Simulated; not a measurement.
# NaBr (001) on V(100): work function and capacitance, part 2 of 5

How does NaBr (001) on V(100) act as a gate dielectric or work-function layer?

Plane-wave DFT, PBE-D3(BJ), built-in PAW (the session's first sound run).

So far, work function, upper face (eV): step 2 (the bare metal) 3.75.

## 3. Film on the metal, relaxed, 12 atoms, units 1

System of this step: 1 unit of NaBr (001) on V(100). The cell holds 12 atoms: 10 V, 1 Na and 1 Br. Cell: a = 4.221 Å, b = 4.221 Å, c = 26.963 Å, α = 90.0°, β = 90.0°, γ = 90.0°. Regions: metal, 10 atoms (10 V); film, 2 atoms (1 Na and 1 Br). Vacuum lies along c.

The structure is relaxed first, because levels and dipoles at a surface follow the positions of the outer atoms.

input.yaml

```yaml
crystal:
  lattice:
    - [4.22142748, 0.0, 0.0]
    - [0.0, 4.22142748, 0.0]
    - [0.0, 0.0, 26.9630904987]
  atoms:
    - { symbol: V, position: [0.0, 0.0, 0.33378963] }
    - { symbol: V, position: [0.5, 0.5, 0.33378963] }
    - { symbol: V, position: [0.0, 0.5, 0.3903168157] }
    - { symbol: V, position: [0.5, 0.0, 0.3903168157] }
    - { symbol: V, position: [0.0, 0.0, 0.4468440014] }
    - { symbol: V, position: [0.5, 0.5, 0.4468440014] }
    - { symbol: V, position: [0.0, 0.5, 0.5033711872] }
    - { symbol: V, position: [0.5, 0.0, 0.5033711872] }
    - { symbol: V, position: [0.0, 0.0, 0.5598983729] }
    - { symbol: V, position: [0.5, 0.5, 0.5598983729] }
    - { symbol: Na, position: [0.5, 0.5, 0.66621037] }
    - { symbol: Br, position: [0.0, 0.0, 0.66621037] }
kpoints:
  mp_grid: { grid: [8, 8, 1] }
hamiltonian:
  xc: pbe
  dispersion: d3bj
scf:
  occupations: { method: fermi_dirac, width: 0.1 }
  convergence: { dr2_threshold: 1.0e-09 }
efield:
  axis: 3
  dipole_correction: true
  ramp_position: 0.97
  ramp_width: 0.06
relax:
  f_tol: 0.01
  max_steps: 90
  constraints: [{ sites: [0, 1, 2, 3] }]
output:
  write_potential: true
  write_density: true
  volumetric_format: npy
```

Run with:

```
$ dft run input.yaml --threads 4 --pin off --max-ram 12288MiB --backend cpu --events-out ev --progress --plain --runs-dir out
```

Numbers of over 12 decimals in the logs are rounded to 6 here.

Log:

```text
[...]
Crystal: 12 atoms, lattice volume = 480.494 Å³
Basis set: ecut = 420 eV, 9239 PW (Γ), exchange–correlation on 60×60×384 points (8 copies of the dense FFT grid, shifted against one another)
Bands: 88, of which v1, the nominal top of the filled ones, is band 73 counted from 1 (72 counted from 0)
Symmetry: 8 space group operations
[...]
k-points: 15 of 64
[...]
SCF iter   1: F=—  HF=-33396.319758 eV  |F-HF|=—  |Δ(HF+E_count)|=         —  Δρ=8.55e-3  dr2=3.22e0  ethr=1.77e-3  p=0.144 e·Å  D=5.41e-2 V/Å  ΔV_dip=-1.46 eV  dr2_dipole=1.09e0  V_vac-E_F(+/−)=2.43/3.89 eV  ⟨swp⟩=9.1  Hψ=5543  notcnv=0
[...]
SCF iter  12: F=-33396.265126 eV  HF=-33396.265126 eV  |F-HF|=1.00e-9  |Δ(HF+E_count)|=   4.21e-9  Δρ=2.14e-7  dr2=4.90e-10  ethr=1.00e-12  p=0.133 e·Å  D=5.02e-2 V/Å  ΔV_dip=-1.35 eV  dr2_dipole=2.84e-11  V_vac-E_F(+/−)=2.55/3.90 eV  ⟨swp⟩=9.7  Hψ=7499  notcnv=0
SCF 1 converged in 12 iterations: F = -33396.265126 eV  dr2 = 4.90e-10
[...]
relax step   1: F+E_penalty+E_count = -33396.26512602 eV  Δ(F+E_penalty+E_count) = +0.000e0 eV  max|allowed force component| = 2.344e0 eV/Å  Δτ_max = 0.0000 Å  (12 SCF iters, accepted)
[...]
iter 1 solved again at ethr=2.17e-3 eV; its pass at ethr=3.10e-3 eV (dr2=3.16e0 eV) is discarded
[...]
SCF iter  12: F=-33396.621512 eV  HF=-33396.621512 eV  |F-HF|=0.00e0  |Δ(HF+E_count)|=  2.18e-10  Δρ=2.17e-7  dr2=4.71e-10  ethr=1.00e-12  p=0.136 e·Å  D=5.13e-2 V/Å  ΔV_dip=-1.38 eV  dr2_dipole=1.65e-11  V_vac-E_F(+/−)=2.52/3.90 eV  ⟨swp⟩=9.0  Hψ=7500  notcnv=0
SCF 2 converged in 12 iterations: F = -33396.621512 eV  dr2 = 4.71e-10
[...]
relax step   2: F+E_penalty+E_count = -33396.62151186 eV  Δ(F+E_penalty+E_count) = -3.564e-1 eV  max|allowed force component| = 1.091e0 eV/Å  Δτ_max = 0.1948 Å  (12 SCF iters, accepted)
SCF iter   1: F=—  HF=-33397.006775 eV  |F-HF|=—  |Δ(HF+E_count)|=         —  Δρ=1.86e-2  dr2=6.20e0  ethr=3.10e-3  p=0.136 e·Å  D=5.13e-2 V/Å  ΔV_dip=-1.38 eV  dr2_dipole=1.60e-1  V_vac-E_F(+/−)=2.59/3.97 eV  ⟨swp⟩=4.0  Hψ=3075  notcnv=0
[...]
SCF iter  12: F=-33396.773347 eV  HF=-33396.773347 eV  |F-HF|=2.18e-11  |Δ(HF+E_count)|=  4.80e-10  Δρ=1.45e-7  dr2=1.66e-10  ethr=1.00e-12  p=0.139 e·Å  D=5.24e-2 V/Å  ΔV_dip=-1.41 eV  dr2_dipole=6.04e-13  V_vac-E_F(+/−)=2.48/3.90 eV  ⟨swp⟩=9.5  Hψ=7678  notcnv=0
SCF 3 converged in 12 iterations: F = -33396.773347 eV  dr2 = 1.66e-10
[...]
relax step   3: F+E_penalty+E_count = -33396.77334747 eV  Δ(F+E_penalty+E_count) = -1.518e-1 eV  max|allowed force component| = 1.983e-1 eV/Å  Δτ_max = 0.1986 Å  (12 SCF iters, accepted)
[...]
relax step   4: F+E_penalty+E_count = -33396.78962069 eV  Δ(F+E_penalty+E_count) = -1.627e-2 eV  max|allowed force component| = 1.051e-1 eV/Å  Δτ_max = 0.1171 Å  (11 SCF iters, accepted)
[...]
relax step   5: F+E_penalty+E_count = -33396.79635218 eV  Δ(F+E_penalty+E_count) = -6.731e-3 eV  max|allowed force component| = 4.560e-2 eV/Å  Δτ_max = 0.0673 Å  (10 SCF iters, accepted)
[...]
relax step   6: F+E_penalty+E_count = -33396.79700831 eV  Δ(F+E_penalty+E_count) = -6.561e-4 eV  max|allowed force component| = 1.102e-2 eV/Å  Δτ_max = 0.0164 Å  (9 SCF iters, accepted)
SCF iter   1: F=—  HF=-33396.796855 eV  |F-HF|=—  |Δ(HF+E_count)|=         —  Δρ=7.51e-5  dr2=1.19e-4  ethr=5.99e-7  p=0.141 e·Å  D=5.31e-2 V/Å  ΔV_dip=-1.43 eV  dr2_dipole=9.00e-6  V_vac-E_F(+/−)=2.46/3.89 eV  ⟨swp⟩=2.0  Hψ=1940  notcnv=0
[...]
SCF iter   7: F=-33396.797014 eV  HF=-33396.797014 eV  |F-HF|=5.82e-11  |Δ(HF+E_count)|=   2.59e-9  Δρ=8.90e-8  dr2=1.03e-10  ethr=1.00e-12  p=0.141 e·Å  D=5.32e-2 V/Å  ΔV_dip=-1.43 eV  dr2_dipole=4.42e-13  V_vac-E_F(+/−)=2.46/3.89 eV  ⟨swp⟩=8.0  Hψ=6333  notcnv=0
SCF 7 converged in 7 iterations: F = -33396.797014 eV  dr2 = 1.03e-10
relax step   7: F+E_penalty+E_count = -33396.79701407 eV  Δ(F+E_penalty+E_count) = -5.760e-6 eV  max|allowed force component| = 5.872e-4 eV/Å  Δτ_max = 0.0010 Å  (7 SCF iters, accepted)
NSCF: frozen V_eff on 15 k-points
the search or the solves at the SCF's close seem to have found levels that the self-consistency loop had missed (the run counts 1). By its estimate they hold 1.15e-10 electrons. The energies and the density leave them out; if the run goes on with those levels, later outputs use occupations computed again with them
[...]
SCF converged after 7 iterations
Free energy (F): -33396.797014 eV
[...]
Internal energy: -33396.333402 eV  (E = F + TS)
E sigma→0 (E₀):  -33396.565208 eV
Entropy (-TS):   -0.463612 eV (-38.634 meV/atom)
Fermi energy:    3.421076 eV
Dipole field:    D = 0.053157 V/Å  (p = 0.141153 e·Å, saw-weighted, corrected)
Work function:   Φ+ = 2.4574 eV   Φ− = 3.8907 eV
[...]
--- Forces (eV/Å), atoms counted from 1 ---
  atom   1  V      0.00000000     0.00000000     1.22424090
  atom   2  V     -0.00000000     0.00000000     1.27409691
  atom   3  V      0.00000000     0.00000000    -1.24897637
  atom   4  V     -0.00000000     0.00000000    -1.24897637
  atom   5  V      0.00000000     0.00000000    -0.00058721
  atom   6  V      0.00000000     0.00000000    -0.00014756
  atom   7  V      0.00000000     0.00000000    -0.00020149
  atom   8  V     -0.00000000     0.00000000    -0.00020149
  atom   9  V     -0.00000000     0.00000000     0.00023426
  atom  10  V      0.00000000     0.00000000     0.00040018
  atom  11  Na    -0.00000000     0.00000000     0.00005161
  atom  12  Br    -0.00000000     0.00000000     0.00008230
  max |Σ_I F_I| component: 1.57e-5 eV/Å
--- Band table (eV; the first three rows and the last of 15) ---
  k-point 0: bands = [... 69 lower, 3.3087, 3.4240, 3.5823, 3.6597, 3.6597, 3.8393, 3.8393, 4.0797, ... 11 higher]
  k-point 1: bands = [... 69 lower, 3.2780, 3.3651, 3.5105, 3.5533, 3.6660, 3.7417, 3.7998, 3.9547, ... 11 higher]
  k-point 2: bands = [... 69 lower, 2.9093, 3.1354, 3.2234, 3.4010, 3.6850, 3.6972, 3.8225, 3.8371, ... 11 higher]
  k-point 14: bands = [... 69 lower, 3.0647, 3.0848, 3.0848, 3.2388, 3.2958, 3.8195, 3.8195, 4.0597, ... 11 higher]
--- Relaxed structure (7 steps of the walk, 7 accepted, 0 SCFs on fresh bases) ---
  F+E_penalty+E_count = -33396.79701407 eV   max|allowed force component| = 5.872e-4 eV/Å
  atoms:
    - { symbol: V, position: [0.0, 0.0, 0.333790] }
    - { symbol: V, position: [0.5, 0.5, 0.333790] }
    - { symbol: V, position: [0.0, 0.5, 0.390317] }
    - { symbol: V, position: [0.5, 0.0, 0.390317] }
    - { symbol: V, position: [0, 0.0, 0.443722] }
    - { symbol: V, position: [0.5, 0.5, 0.444007] }
    - { symbol: V, position: [0, 0.5, 0.500384] }
    - { symbol: V, position: [0.5, 0.0, 0.500384] }
    - { symbol: V, position: [0, 0.0, 0.552369] }
    - { symbol: V, position: [0.5, 0.5, 0.542776] }
    - { symbol: Na, position: [0.5, 0.5, 0.654126] }
    - { symbol: Br, position: [0, 0.0, 0.656043] }
```

Wall time 2.4 min (4 threads of Arm Neoverse V2, shared host); peak memory 1.1 GiB.

Relaxation path:

```csv
step,energy less that of the first step (eV),largest force component (eV/Å)
1,0.0000,2.3435
2,-0.3564,1.0912
3,-0.5082,0.1983
4,-0.5245,0.1051
5,-0.5312,0.0456
6,-0.5319,0.0110
7,-0.5319,0.0006
```

The run keeps the 8 symmetry operations that it works with, so distortions that break them were not tested.

The atoms that moved most (Å):

```csv
atom,dx,dy,dz,length
V10,0.000,0.000,-0.462,0.462
Na11,0.000,0.000,-0.326,0.326
Br12,0.000,0.000,-0.274,0.274
V9,0.000,0.000,-0.203,0.203
V5,0.000,0.000,-0.084,0.084
V7,0.000,0.000,-0.081,0.081
V8,0.000,0.000,-0.081,0.081
V6,0.000,0.000,-0.076,0.076
```

This step gave:

| Item | Value |
| --- | --- |
| energy at zero smearing | -33396.5652 eV |
| work function, upper face | 2.457 eV |
| work function, lower face | 3.891 eV |
| dipole along the normal | 0.1412 e·Å |
| step between the vacuum levels | -1.433 eV |

Running mean over 1.524 and then 2.985 Å of the planar mean; the ramp of the sawtooth is left out. Table of electron's electrostatic potential energy less the Fermi level by z:

z (Å), electron's electrostatic potential energy less the Fermi level (eV) and a bar from the least value:
```
        4       3.89 ##############################
        5       3.85 ##############################
        6       3.57 #############################
        7       1.80 #########################
        8      -1.87 ################
        9      -5.58 #######
       10      -7.90 ##
       11      -8.25 #
       12      -8.34 #
       13      -8.72 
       14      -8.24 #
       15      -5.76 #######
       16      -3.95 ###########
       17      -3.88 ############
       18      -3.50 ############
       19      -1.29 ##################
       20       1.70 #########################
       21       2.40 ##########################
       22       2.45 ###########################
       23       2.46 ###########################
```

The relaxation took 7 steps and lowered the energy by 0.53 eV; the largest force on the free atoms ends at 5.9e-4 eV/Å.

The work function is now 2.46 eV, -1.29 eV from the bare metal.

## 4. Single point, 12 atoms, units 1, field 0.1 V/Å

A sawtooth potential applies the field, turning back in the middle of the vacuum. With the dipole correction the typed value is the field outside the slab. The induced dipole is small, so the SCF threshold is tight.

input.yaml

```yaml
crystal:
  lattice:
    - [4.22142748, 0.0, 0.0]
    - [0.0, 4.22142748, 0.0]
    - [0.0, 0.0, 26.9630904987]
  atoms:
    - { symbol: V, position: [0.0, 0.0, 0.33378963] }
    - { symbol: V, position: [0.5, 0.5, 0.33378963] }
    - { symbol: V, position: [0.0, 0.5, 0.3903168157] }
    - { symbol: V, position: [0.5, 0.0, 0.3903168157] }
    - { symbol: V, position: [0.0, 0.0, 0.4437219306] }
    - { symbol: V, position: [0.5, 0.5, 0.4440071945] }
    - { symbol: V, position: [0.0, 0.5, 0.5003843849] }
    - { symbol: V, position: [0.5, 0.0, 0.5003843849] }
    - { symbol: V, position: [0.0, 0.0, 0.5523690984] }
    - { symbol: V, position: [0.5, 0.5, 0.542775744] }
    - { symbol: Na, position: [0.5, 0.5, 0.6541261602] }
    - { symbol: Br, position: [0.0, 0.0, 0.6560429732] }
kpoints:
  mp_grid: { grid: [8, 8, 1] }
hamiltonian:
  xc: pbe
  dispersion: d3bj
scf:
  occupations: { method: fermi_dirac, width: 0.1 }
  convergence: { dr2_threshold: 1.0e-10 }
efield:
  axis: 3
  dipole_correction: true
  ramp_position: 0.9642
  ramp_width: 0.0644
  amplitude: 0.1
output:
  write_potential: true
  write_density: true
  volumetric_format: npy
```

Log:

```text
[...]
Crystal: 12 atoms, lattice volume = 480.494 Å³
Basis set: ecut = 420 eV, 9239 PW (Γ)
Bands: 88, of which v1, the nominal top of the filled ones, is band 73 counted from 1 (72 counted from 0)
Symmetry: 8 space group operations
[...]
k-points: 15 of 64
[...]
SCF iter   1: F=—  HF=-33413.980193 eV  |F-HF|=—  |Δ(HF+E_count)|=         —  Δρ=9.19e-2  dr2=3.10e2  ethr=3.10e-3  p=0.115 e·Å  D=4.33e-2 V/Å  ΔV_dip=-1.17 eV  dr2_dipole=4.37e-2  V_vac-E_F(+/−)=9.73/8.44 eV  ⟨swp⟩=10.3  Hψ=6621  notcnv=0
[...]
SCF iter  27: F=-33396.817091 eV  HF=-33396.817091 eV  |F-HF|=1.46e-11  |Δ(HF+E_count)|=  2.18e-11  Δρ=3.21e-8  dr2=6.50e-12  ethr=1.00e-12  p=0.260 e·Å  D=9.81e-2 V/Å  ΔV_dip=-2.65 eV  dr2_dipole=3.96e-15  V_vac-E_F(+/−)=3.11/3.30 eV  ⟨swp⟩=19.2  Hψ=6173  notcnv=0
SCF 1 converged in 27 iterations: F = -33396.817091 eV  dr2 = 6.50e-12
[...]
SCF converged after 27 iterations
Free energy (F): -33396.817091 eV
[...]
Internal energy: -33396.354351 eV  (E = F + TS)
E sigma→0 (E₀):  -33396.585721 eV
Entropy (-TS):   -0.462741 eV (-38.562 meV/atom)
Fermi energy:    3.380049 eV
Dipole field:    D = 0.098098 V/Å  (p = 0.260487 e·Å, saw-weighted, corrected)
Work function:   not extracted (applied field tilts the vacuum); planar V_es + V_field profile in the machine report
[...]
--- Band table (eV; the first three rows and the last of 15) ---
  k-point 0: bands = [... 69 lower, 3.2851, 3.3681, 3.5412, 3.6189, 3.6189, 3.7982, 3.7982, 4.0387, ... 11 higher]
  k-point 1: bands = [... 69 lower, 3.2356, 3.3181, 3.4789, 3.5123, 3.6234, 3.7013, 3.7586, 3.9132, ... 11 higher]
  k-point 2: bands = [... 69 lower, 2.8681, 3.0920, 3.1824, 3.3568, 3.6449, 3.6576, 3.7812, 3.7953, ... 11 higher]
  k-point 14: bands = [... 69 lower, 3.0235, 3.0445, 3.0445, 3.1977, 3.2554, 3.7791, 3.7791, 4.0186, ... 11 higher]
```

Run time: 80 s. Hardware: 4 threads; peak memory 1.3 GiB; 5.2 min of CPU time.

In the SCF lines HF is the Harris–Foulkes energy and dr2 the Hartree energy of the density residual, in eV; the loop may stop once dr2 is under the threshold and the program's other checks hold. Hψ counts applications of the Hamiltonian.

This step gave:

```yaml
energy_at_zero_smearing: -33396.5857 eV
dipole_along_the_normal: 0.2605 e·Å
```

The dipole is 0.260 e·Å.

## 5. Atoms held, 12 atoms, units 1, field -0.1 V/Å

input.yaml, as its differences from that of step 4:

```diff
@@ -31,3 +31,3 @@
   ramp_width: 0.0644
-  amplitude: 0.1
+  amplitude: -0.1
 output:
```

Log:

```text
[...]
Crystal: 12 atoms, lattice volume = 480.494 Å³
Basis set: ecut = 420 eV, 9239 PW (Γ)
Bands: 88, of which v1, the nominal top of the filled ones, is band 73 counted from 1 (72 counted from 0)
Symmetry: 8 space group operations
[...]
k-points: 15 of 64
[...]
SCF iter   1: F=—  HF=-33414.034110 eV  |F-HF|=—  |Δ(HF+E_count)|=         —  Δρ=9.19e-2  dr2=3.08e2  ethr=3.10e-3  p=-0.115 e·Å  D=-4.33e-2 V/Å  ΔV_dip=1.17 eV  dr2_dipole=3.78e-2  V_vac-E_F(+/−)=8.41/9.71 eV  ⟨swp⟩=10.7  Hψ=6630  notcnv=0
[...]
SCF iter  32: F=-33396.788888 eV  HF=-33396.788888 eV  |F-HF|=7.28e-11  |Δ(HF+E_count)|=  2.55e-10  Δρ=6.84e-8  dr2=2.91e-11  ethr=1.00e-12  p=0.021 e·Å  D=7.90e-3 V/Å  ΔV_dip=-0.21 eV  dr2_dipole=9.63e-13  V_vac-E_F(+/−)=1.76/4.43 eV  ⟨swp⟩=22.5  Hψ=7111  notcnv=0
SCF 1 converged in 32 iterations: F = -33396.788888 eV  dr2 = 2.91e-11
[...]
SCF converged after 32 iterations
Free energy (F): -33396.788888 eV
[...]
Internal energy: -33396.324541 eV  (E = F + TS)
E sigma→0 (E₀):  -33396.556715 eV
Entropy (-TS):   -0.464347 eV (-38.696 meV/atom)
Fermi energy:    3.446731 eV
Dipole field:    D = 0.007899 V/Å  (p = 0.020975 e·Å, saw-weighted, corrected)
Work function:   not extracted (applied field tilts the vacuum); planar V_es + V_field profile in the machine report
[...]
--- Band table (eV; the first three rows and the last of 15) ---
  k-point 0: bands = [... 69 lower, 3.3134, 3.4672, 3.6081, 3.6850, 3.6850, 3.8650, 3.8650, 4.1053, ... 11 higher]
  k-point 1: bands = [... 69 lower, 3.3032, 3.3974, 3.5265, 3.5790, 3.6938, 3.7668, 3.8256, 3.9807, ... 11 higher]
  k-point 2: bands = [... 69 lower, 2.9352, 3.1632, 3.2491, 3.4299, 3.7098, 3.7213, 3.8484, 3.8634, ... 11 higher]
  k-point 14: bands = [... 69 lower, 3.0905, 3.1097, 3.1097, 3.2645, 3.3209, 3.8446, 3.8446, 4.0854, ... 11 higher]
```

Run time: 1.7 min. Hardware: 4 threads; peak memory 1.3 GiB; 6.5 min of CPU time.

Numbers from this step:

| Property | Result |
| --- | --- |
| energy at zero smearing | -33396.5567 eV |
| dipole along the normal | 0.02098 e·Å |

The dipole is 0.0210 e·Å.

[end of part 2 of 5]

[Logs are printed without paths, hosts, clocks, repeated set-up lines and the standing remarks that a program may print on its own settings, such as how far it seeks lower states.]

[Hosts, paths, dates, database ids (printed as entryN), source tags and the programs' standing remarks are cut or masked in the printed files.]

[Maps of the electrostatic potential energy from the program leave out the sawtooth potential of an applied field or a dipole correction, so their vacuum need not be flat; planar profiles and work functions include it.]
